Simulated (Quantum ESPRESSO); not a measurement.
## FeCo: energy over the lowest, ferro ++ against volume, fitted and tested on a withheld row

System: FeCo, 1 Fe and 1 Co in the cell, space group Pm-3m. From the study “FeCo: orders under volume”.

Method: PBEsol; plane waves with GBRV 1.5 PBEsol potentials (Quantum ESPRESSO 7.5). Settings shared by all rows: cutoff 544.23 eV, 14×14×14 k-mesh, fermi-dirac occupations, smearing width 0.05 eV. Only a parallel start was run beside the spinless one, so opposed or spiral orders, which may lie lower, are not probed.

Results; the value marked ? is withheld:

| volume (factor) | energy over the lowest, ferro ++ (meV an atom) |
| --- | --- |
| 0.88 | 39.6 |
| 0.91 | 10.5 |
| 0.94 | 0.0 |
| 0.97 | 5.6 |
| 1 | 24.5 |
| 1.03 | 54.3 |
| 1.06 | ? |
| 1.09 | 138.5 |
| 1.12 | 190.4 |

Q: Choose a law, fit it, and give the withheld energy over the lowest, ferro ++ (volume = 1.06 factor).

**Law.** Energy against volume follows the Birch–Murnaghan form, which is a polynomial in the Eulerian strain: third order, a cubic in t = (V/1)^(−2/3) − 1. In symbols, E = c0 + c1 t + c2 t² + c3 t³, with energy over the lowest, ferro ++ in meV an atom.

**Fit.** Least squares on 8 rows gives c0 = 24.535, c1 = -1227.18, c2 = 15022.1 and c3 = 7729.18.

```csv
volume (factor),t,computed,fit,computed − fit
0.88,0.088959,39.6,39.69,-0.09
0.91,0.064892,10.5,10.27,0.23
0.94,0.042113,0.0,0.07,-0.07
0.97,0.020514,5.6,5.75,-0.15
1,0,24.5,24.54,-0.04
1.03,-0.019513,54.3,54.14,0.16
1.09,-0.055833,138.5,138.53,-0.03
1.12,-0.072769,190.4,190.40,0.00
```

The slope vanishes at t = 0.03963, so the minimum lies at V = 1 × (1 + t)^(−3/2) = 0.9434. That is the minimum of this magnetic state alone.

**Prediction.** At volume = 1.06 factor, t = -0.038101, so the law predicts 92.67 meV an atom. The computed value is 92.8 meV an atom, 0.13 above the prediction. The row lies between fitted rows, so this is an interpolation. The miss is about equal to the rms residual of the fit, 0.12.

Measured cost of this study's runs, whether or not they are used above (Quantum ESPRESSO's pw.x, SCF, FeCo, 2 atoms, k-mesh 14×14×14, cutoff 544.2 eV), all on 4 MPI ranks of Arm Neoverse V1, shared host:

| level | runs | wall time |
| --- | --- | --- |
| PBEsol, spin-polarised | 9 | 30 to 42 s each |
| PBEsol | 9 | 14 to 18 s each |

[Logs and program files are shortened in this print: banners, set-up blocks, solver, clock and traceback lines can be left out without a mark of their own.]

[Logs are printed without paths, hosts, clocks, repeated set-up lines and the standing remarks that a program may print on its own settings, such as how far it seeks lower states.]

[Hosts, paths, dates, database ids (printed as entryN), source tags and the programs' standing remarks are cut or masked in the printed files.]

[Where a cell is said to come from a database of computed structures, the database is the Materials Project.]
